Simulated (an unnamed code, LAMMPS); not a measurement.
# Gaps and forces of glassy 84SiO2-16BaO (mol %) (71 atoms) up the ladder of functionals, part 3 of 3

What does exact exchange change in glassy 84SiO2-16BaO (mol %) (71 atoms)?

unnamed code; Kohn-Sham DFT, PBE, PAW (set soft_2), plane waves.

The cell: 21 Si, 4 Ba and 46 O. The quench rate of 200 K/ps is orders of magnitude faster than experiment. The starting topology of bonds comes from the classical model. The Brillouin zone is sampled at Γ only, in a cell whose shortest periodic width is 10 Å. No spin–orbit coupling is included.

So far. Step 7 (Functional PBE0): Forces differ from the reference by 184 meV/Å r.m.s., 18 % of their size; the pressure by -4.0 GPa and the gap by +2.2 eV. It took 3.8 min and 16 cycles; the reference's time can't be set against it, since the two runs asked for unlike analyses. Step 8 (Functional PBEsol): Forces differ from the reference by 64 meV/Å r.m.s., 6.2 % of their size; the pressure by -2.3 GPa and the gap by +0.041 eV.

### Step 9. Functional B3LYP

B3LYP mixes in a fifth of exact exchange at all ranges, with LYP correlation.

This step: Kohn-Sham DFT, B3LYP, PAW (set soft_2), plane waves (unnamed code).

input.yaml

```yaml
crystal:
  lattice:
    - [10.44078, 0.0, 0.0]
    - [0.0, 10.44078, 0.0]
    - [0.0, 0.0, 10.44078]
  atoms:
    [... the 71 atom lines of step 3 ...]
kpoints:
  mp_grid: { grid: [1, 1, 1] }
hamiltonian:
  xc: b3lyp
scf:
  occupations: { method: fermi_dirac, width: 0.025 }
output:
  forces: true
  stress: true
  populations: true
  dos:
    method: { smearing: { sigma: 0.08 } }
    de: 0.1
    projected: { site_lists: { Ba: [Ba], O: [O], Si: [Si] } }
  eigenvalues: true
```

On the command line:

```console
dft run input.yaml --threads 4 --pin off --max-ram 8192MiB --backend cpu --events-out ev --progress --plain --runs-dir out
```

Numbers of over 12 decimals in the logs are rounded to 6 here.

The log of the run:

```text
[...]
Crystal: 71 atoms, lattice volume = 1138.148 Å³
Basis set: ecut = 420 eV, 22143 PW (Γ), exchange–correlation on 144×144×144 points (8 copies of the dense FFT grid, shifted against one another)
Bands: 271, of which v1, the nominal top of the filled ones, is band 200 counted from 1 (199 counted from 0)
Symmetry: 1 space group operations
[...]
k-points: 1
[...]
SCF iter   1: F=—  HF=-63546.046941 eV  |F-HF|=—  |Δ(HF+E_count)|=         —  Δρ=1.27e-2  dr2=1.16e0  ethr=1.77e-3  ⟨swp⟩=15.0  Hψ=2075  notcnv=0  reapply=1
[...]
SCF iter   4: F=—  HF=-63545.759283 eV  |F-HF|=—  |Δ(HF+E_count)|=   7.90e-4  Δρ=6.75e-4  dr2=2.45e-3  ethr=2.43e-6  ⟨swp⟩=14.0  Hψ=658  notcnv=0  defer=4
SCF iter   5: F=-63545.760048 eV  HF=-63545.760047 eV  |F-HF|=1.34e-6  |Δ(HF+E_count)|=   7.64e-4  Δρ=1.35e-4  dr2=1.34e-4  ethr=6.12e-7  ⟨swp⟩=6.0  Hψ=610  notcnv=0  defer=1
SCF 1 stopped early in 5 iterations: F = -63545.760048 eV  dr2 = 1.34e-4
[...]
Frozen-core exchange: fock
SCF iter   1: F=—  HF=-63586.056490 eV  |F-HF|=—  |Δ(HF+E_count)|=         —  Δρ=5.06e-3  dr2=3.03e-1  ethr=3.34e-7  ⟨swp⟩=20.0  Hψ=1884  notcnv=13
[...]
SCF iter   6: F=—  HF=-63586.030579 eV  |F-HF|=—  |Δ(HF+E_count)|=   1.05e-3  Δρ=1.38e-4  dr2=1.81e-4  ethr=8.74e-9  ⟨swp⟩=6.0  Hψ=1012  notcnv=0  defer=17
SCF iter   7: F=-63586.030528 eV  HF=-63586.030529 eV  |F-HF|=8.69e-7  |Δ(HF+E_count)|=   5.02e-5  Δρ=2.06e-5  dr2=4.22e-6  ethr=8.74e-9  ⟨swp⟩=6.0  Hψ=769  notcnv=0  defer=4
SCF 2 stopped early in 7 iterations: F = -63586.030528 eV  dr2 = 4.22e-6
[...]
hybrid outer 1: dexx = +9.549e-2 eV, tail = 8.52e-5 eV
Frozen-core exchange: fock
SCF iter   1: F=—  HF=-63586.029529 eV  |F-HF|=—  |Δ(HF+E_count)|=         —  Δρ=2.30e-5  dr2=3.78e-6  ethr=1.06e-7  ⟨swp⟩=20.0  Hψ=997  notcnv=3
[...]
SCF iter   5: F=-63586.029529 eV  HF=-63586.029529 eV  |F-HF|=1.60e-9  |Δ(HF+E_count)|=   6.43e-9  Δρ=4.52e-7  dr2=2.95e-9  ethr=5.20e-12  ⟨swp⟩=4.0  Hψ=594  notcnv=0  defer=13
SCF 3 converged in 5 iterations: F = -63586.029529 eV  dr2 = 2.95e-9
[...]
Free energy (F): -63586.029530 eV
Frozen-core exchange: fock
[...]
Internal energy: -63586.029530 eV  (E = F + TS)
E sigma→0 (E₀):  -63586.029530 eV
Fermi energy:    4.788791 eV
[...]
Σ components = -63586.029530   (vs F -63586.029530, Δ=0.00e0)
--- Forces (eV/Å), atoms counted from 1 ---
  atom   1  Si    -2.10533587    -0.93179574    -0.73555324
  atom   2  Si    -0.40465616    -1.25311943     0.64664283
  atom   3  Si     0.33596038     0.71207843     1.46396111
  atom   4  Si     2.18443377    -0.68336906    -2.03959386
[...]
atom  71  O      0.05401713     0.50029206     0.24513851
  max |Σ_I F_I| component: 2.20e-4 eV/Å
--- Stress (GPa, compression-positive) ---
        0.620896       1.794649       0.055507
        1.794660       2.715084      -1.712650
        0.055502      -1.712644       1.516186
  P = ⅓ Tr σ = 1.6174 GPa (16.174 kbar)
--- Band table (eV) ---
[...]
--- Löwdin populations: 71 sites ---
  site symbol       q [e]
     0     Si      2.2167
     1     Si      2.1355
     2     Si      2.1200
[...]
70      O      6.8111
  spilling = 0.013562 (of n_electrons = 400.000000)
```

Wall time 3.8 min (4 threads of Arm Neoverse V1, shared host); peak memory 2.9 GiB.

Forces differ from the reference by 172 meV/Å r.m.s., 17 % of their size; the pressure by -2.5 GPa and the gap by +1.7 eV. It took 3.8 min and 17 cycles; the reference's time can't be set against it, since the two runs asked for unlike analyses.

### Step 10. All settings compared

Differences are against the plane-wave reference (Kohn-Sham DFT, PBE, PAW (set soft_2), plane waves), whose r.m.s. force component is 1.03 eV/Å. Times are for 4 threads of Arm Neoverse V1, shared host. The reference's time includes grids, which some other runs skip.

```csv
run,"Δ force, r.m.s. (meV/Å)",share of r.m.s. force (%),Δ pressure (GPa),Δ gap (eV),cycles,time,host memory (GiB)
reference,-,-,-,-,9,18 s,1.2
functional HSE06,181,17.5,-3.90,1.46,15,3.9 min,2.9
functional r2SCAN (500 eV),152,14.7,-3.86,0.487,10,48 s,2.9
functional LDA,189,18.3,-5.81,-0.141,10,17 s,1.1
functional PBE0,184,17.9,-3.98,2.23,16,3.8 min,2.9
functional PBEsol,64.0,6.20,-2.33,0.041,10,16 s,1.2
functional B3LYP,172,16.6,-2.51,1.75,17,3.8 min,2.9
```

### Step 11. The reference in detail

With the settings judged, the reference run is read for its physics.

Length of the force by element:

```csv
element,coordination,atoms,mean length of the force (eV/Å),spread,least,most
Ba,all,4,1.04,0.449,0.559,1.50
O,all,46,1.51,0.802,0.426,3.59
Si,all,21,1.84,0.876,0.591,3.71
```

Löwdin charges by element (they lack the spilled electrons, 0.079 e an atom on average):

```csv
element,coordination,atoms,mean charge (e),spread,least,most
Ba,all,4,1.86,0.0047,1.85,1.86
O,all,46,-0.844,0.0778,-1.04,-0.777
Si,all,21,1.76,0.047,1.66,1.82
```

States in the cell by windows of 1 eV, zero at the Fermi level; the larger projections on atomic orbitals stand beside the total:

```csv
from (eV),to (eV),total,O p,Si p
-10,-9,13.2,9.7,1.9
-9,-8,27.5,21.2,5.3
-8,-7,9.9,7.7,1.9
-7,-6,29.3,24.6,2.6
-6,-5,48.4,43.2,2.4
-5,-4,49.8,46.0,1.6
-4,-3,43.8,41.6,0.9
-3,-2,20.1,18.8,0.5
-2,-1,8.2,7.7,0.2
-1,1,0.0,0.0,0.0
1,2,2.0,0.0,0.1
2,3,9.9,0.3,0.8
3,4,18.9,0.8,2.8
4,5,22.6,1.0,4.0
```

The curve was stored every 0.10 eV, coarse against its broadening of 0.08 eV, so these counts are rough.

Between -26 and -10 eV lie 142 more states.

The levels nearest the highest filled one (over half full), pooled over k-points and spins:

```csv
level less the highest filled one (eV),occupation
-0.707,2
-0.602,2
-0.464,2
-0.243,2
-0.114,2
0,2
2.91,0
3.77,0
3.90,0
4.14,0
4.22,0
4.37,0
```

Valence density in the ab plane at fractional z = 0.825, with atoms of Si and Ba and O within 0.2 Å of it. It is the smooth field of the valence electrons, not physical close to the nuclei.

Ten steps, logarithmic in the rise over the least value, from '0' (0.0 e/Å³) to '9' (6.5 e/Å³), each cell a mean:
```
12368864222210000123332100011
01235543455542000123333200000
01234423579863100012333100000
13566544589974211112222100000
24799743467764322111111000001
35799642234542233210000000012
34676421123432233210000000122
22443211246654332110000000123
22444322479974321100000000233
34577543579974210000000000123
24689754467652100000000000112
13578653244421000000000000001
01345443233210000000000000000
00112234443110011100000000000
00000134432111234321000000000
00000123321113566542000000000
00110011111125665664100000000
11211000000025654664100000000
12221000000024666653100000111
33321100000012455532100001233
43332210000000122221110013565
53345542000000001223211013566
43578974100000001234321012455
33579984210000001233321101233
```
Columns run along a (10.4 Å), rows up along b (10.4 Å). Atoms in or near the plane, at fractional coordinates: Si at (0.46, 0.73), Si at (0.03, 0.66), Si at (0.28, 0.49), Ba at (0.55, 0.27), O at (0.37, 0.86), O at (0.17, 0.02).

Electrostatic potential energy in the ab plane at fractional z = 0.825, with atoms of Si and Ba and O within 0.2 Å of it. With pseudopotentials it is smooth inside the atoms' cores, unlike the true potential.

Ten even steps from '0' (-44 eV) to '9' (9 eV), each cell a mean:
```
98973257899999999998888899999
99997423688899999988777899999
99986200342279999988777889999
99865311530058899998888899999
99411566874454578999888999999
87411699998610048999999999998
33457999998500037999999999986
00158999997531258999999999972
00158999962157789999999999972
33455888741169999999999999986
88622463244699999999999999998
99854530005899999999999999999
99998840005899999999999999999
99999874357899988999999999999
99999988888998877788999999999
99999999999987532368899999999
99999999999985210137899999999
99999999999875200136899999999
99999999999986311247899999999
88899999999988654578999999998
54579999999998888899999999877
21367899999999999999999999865
43442269999999999999999999986
77740038999999999999999999998
```
Columns run along a (10.4 Å; values clipped at the 3rd and 97th percentile), rows up along b (10.4 Å). Atoms in or near the plane, at fractional coordinates: Si at (0.46, 0.73), Si at (0.03, 0.66), Si at (0.28, 0.49), Ba at (0.55, 0.27), O at (0.37, 0.86), O at (0.17, 0.02).

Mean Löwdin charges: Ba +1.86, O -0.84, Si +1.76 e (they miss 1.4 % of the electrons, so they add up to more than the cell's charge).

### Step 12. Distances and neighbours

Bonds and neighbours are counted at the geometry of the runs.

Density 2.74 g/cm³, 16.03 Å³ an atom.

Pair distribution functions g(r), in bins of 0.2 Å:

```csv
r (Å),total,O-O,O-Si,O-Ba,Si-Si,Si-Ba,Ba-Ba
1.50,1.91,0.00,4.97,0.00,0.00,0.00,0.00
1.70,3.88,0.00,10.12,0.00,0.00,0.00,0.00
1.90,0.00,0.00,0.00,0.00,0.00,0.00,0.00
2.10,0.00,0.00,0.00,0.00,0.00,0.00,0.00
2.30,0.03,0.08,0.00,0.00,0.00,0.00,0.00
2.50,1.22,2.84,0.00,0.37,0.00,0.00,0.00
2.70,2.15,4.66,0.06,2.40,0.00,0.00,0.00
2.90,0.47,0.57,0.00,2.04,0.94,0.00,0.00
3.10,0.79,0.13,0.29,0.75,6.44,0.00,0.00
3.30,0.53,0.47,0.42,1.35,0.79,0.00,0.00
3.50,0.98,0.80,1.33,0.82,0.17,1.77,0.00
3.70,0.93,0.68,1.34,0.36,0.00,3.17,0.00
3.90,1.01,0.50,1.71,0.79,0.27,1.78,0.00
4.10,1.31,0.97,2.12,0.30,0.24,1.27,0.00
4.30,1.08,0.84,1.38,1.08,0.89,0.87,6.12
4.50,0.88,0.88,0.78,0.49,1.52,1.09,0.00
4.70,0.97,1.19,0.63,1.45,1.12,0.50,2.54
4.90,1.11,1.50,0.64,1.52,1.11,0.45,2.43
5.10,1.21,1.60,0.77,1.23,1.44,0.82,2.20
```

Local excerpt of 16 atoms (numbers count through the whole input) about O31, whose charge lies farthest from its element's mean; x, y, z are measured from there.

```csv
atom,x,y,z,distance (Å),Löwdin charge (e),Fx,Fy,Fz (eV/Å)
O31,0.00,0.00,0.00,0.00,-1.04,-0.10,-1.07,-2.74
Si18,0.45,0.54,1.39,1.56,1.66,0.04,0.54,0.86
O70,0.29,2.22,1.23,2.55,-0.82,0.86,0.10,-1.09
Ba23,0.79,-2.22,-1.00,2.56,1.85,0.78,1.26,0.20
O30,-0.37,0.05,2.62,2.65,-1.01,-0.95,-1.46,2.57
O26,2.06,0.31,1.70,2.69,-0.80,0.44,-0.63,0.00
Ba22,-0.54,2.27,-1.77,2.93,1.85,-0.55,-0.31,0.01
O41,3.23,-0.95,-1.25,3.59,-0.96,-1.22,-1.40,2.12
O42,-2.79,-0.99,-2.27,3.73,-0.81,1.74,0.92,-0.59
O44,-2.44,-2.81,-0.48,3.75,-0.83,1.80,0.46,0.60
O46,-1.18,-3.23,1.70,3.83,-0.81,0.28,1.30,-0.01
Si15,-0.61,3.39,1.75,3.86,1.78,-1.05,0.79,0.72
O62,2.81,1.21,-2.65,4.05,-0.83,-1.06,-0.03,-0.29
Si3,3.48,1.00,1.85,4.06,1.81,0.40,0.70,1.57
O53,-3.05,1.66,-2.11,4.06,-0.97,2.24,2.43,1.42
O66,-2.06,3.40,0.98,4.09,-0.80,-0.22,-1.04,-0.54
```

### Step 13. Results

| Quantity | Value |
| --- | --- |
| free energy per atom | -891.9687 eV/atom |
| pressure | 4.129 GPa |
| r.m.s. force component | 1.032 eV/Å |
| gap (highest filled to lowest empty level) | 2.913 eV |
| wall time of the 7 DFT runs | 13 min |

In words: In order of size, the gap is 2.77 eV (LDA), 2.91 eV (PBE), 2.95 eV (PBEsol), 3.40 eV (r2SCAN), 4.38 eV (HSE06), 4.66 eV (B3LYP) and 5.14 eV (PBE0). Among the changes of functional, dispersion, potentials or spin set against this reference, functional LDA moves the forces most, by 189 meV/Å r.m.s. (18 %). The gap changes by +1.46 eV with HSE06.

The highest filled and lowest empty levels differ by 2.91 eV (at Γ alone); a semilocal functional tends to put such gaps too low. In a disordered cell it changes from sample to sample, and tail or defect levels can set it.

What to keep in mind: The geometry was minimised with a classical potential after classical dynamics and isn't relaxed at this level: its force components are 1.0 eV/Å r.m.s. The pressure of 4.1 GPa belongs to a cell and atoms that aren't relaxed at this level.

[Logs are printed without paths, hosts, clocks, repeated set-up lines and the standing remarks that a program may print on its own settings, such as how far it seeks lower states.]

[Hosts, paths, dates, database ids (printed as entryN), source tags and the programs' standing remarks are cut or masked in the printed files.]
